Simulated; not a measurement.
## Cl on Ag(100): change of the work function: cost of one run

Plane-wave DFT, PBE, built-in PAW. The cell holds 17 atoms.

Contents of input.yaml:

```yaml
crystal:
  lattice:
    - [5.7841334702, 0.0, 0.0]
    - [0.0, 5.7841334702, 0.0]
    - [0.0, 0.0, 25.7413565577]
  atoms:
    - { symbol: Ag, position: [0.25, 0.25, 0.3496319232] }
    - { symbol: Ag, position: [0.0, 0.0, 0.4290760658] }
    - { symbol: Ag, position: [0.25, 0.25, 0.5109673742] }
[... 8 atom lines left out ...]
    - { symbol: Ag, position: [0.5, 0.0, 0.5915750099] }
    - { symbol: Ag, position: [0.75, 0.75, 0.3496319232] }
    - { symbol: Ag, position: [0.5, 0.5, 0.4290760658] }
    - { symbol: Ag, position: [0.75, 0.75, 0.5109673742] }
    - { symbol: Ag, position: [0.5, 0.5, 0.5915750099] }
    - { symbol: Cl, position: [0.25, 0.25, 0.6503680768] }
kpoints:
  mp_grid: { grid: [6, 6, 1] }
hamiltonian:
  xc: pbe
scf:
  occupations: { method: fermi_dirac, width: 0.1 }
  convergence: { dr2_threshold: 1.0e-08 }
efield:
  axis: 3
  dipole_correction: true
  ramp_position: 0.97
  ramp_width: 0.06
relax:
  f_tol: 0.02
  max_steps: 60
  constraints: [{ sites: [0, 1, 4, 5, 8, 9, 12, 13] }]
output:
  dos: { projected: true, e_range: [-8, 4] }
  write_potential: true
  write_density: true
  volumetric_format: npy
  elf: true
```

The run is started by

```bash
dft run input.yaml --threads 4 --pin off --max-ram 6144MiB --backend cpu --events-out ev --progress --plain --runs-dir out
```

The cutoff in use is 420 eV. For reference, a run of the same kind (4 atoms, 28 k-points, 46 bands and 3,917 plane waves; 23 SCF cycles) took 16 s and 0.73 GiB on the same hardware.

Q: Estimate wall time and peak memory on 4 threads of Arm Neoverse V2, shared host.

A cutoff of 420 eV is a sphere of radius 10.5 Å⁻¹, so a cell of 861 Å³ holds about V·G³/6π² = 16,831 plane waves. At two electrons a band, the 311 electrons need 156 bands, and 31 more are carried. Symmetry cuts the 6×6×1 mesh from 36 to 10 points. The run has 10 k-points, 187 bands and 16,875 plane waves. Taking the work of a cycle as k-points × spins × bands × plane waves, that is 6.3 times the reference, or 1.7 min at the reference's 23 cycles. The run needed 33 SCF cycles over 4 ionic steps, which makes it about 2.4 min. One copy of the wavefunctions takes 0.47 GiB at 16 bytes a coefficient, against 0.075 GiB in the reference; grids, projectors and work arrays come on top. Measured: about 2.6 min, with a peak of 4 GiB. The estimate holds within 25 %.

[Logs are printed without paths, hosts, clocks, repeated set-up lines and the standing remarks that a program may print on its own settings, such as how far it seeks lower states.]

[Hosts, paths, dates, database ids (printed as entryN), source tags and the programs' standing remarks are cut or masked in the printed files.]

[Maps of the electrostatic potential energy from the program leave out the sawtooth potential of an applied field or a dipole correction, so their vacuum need not be flat; planar profiles and work functions include it.]
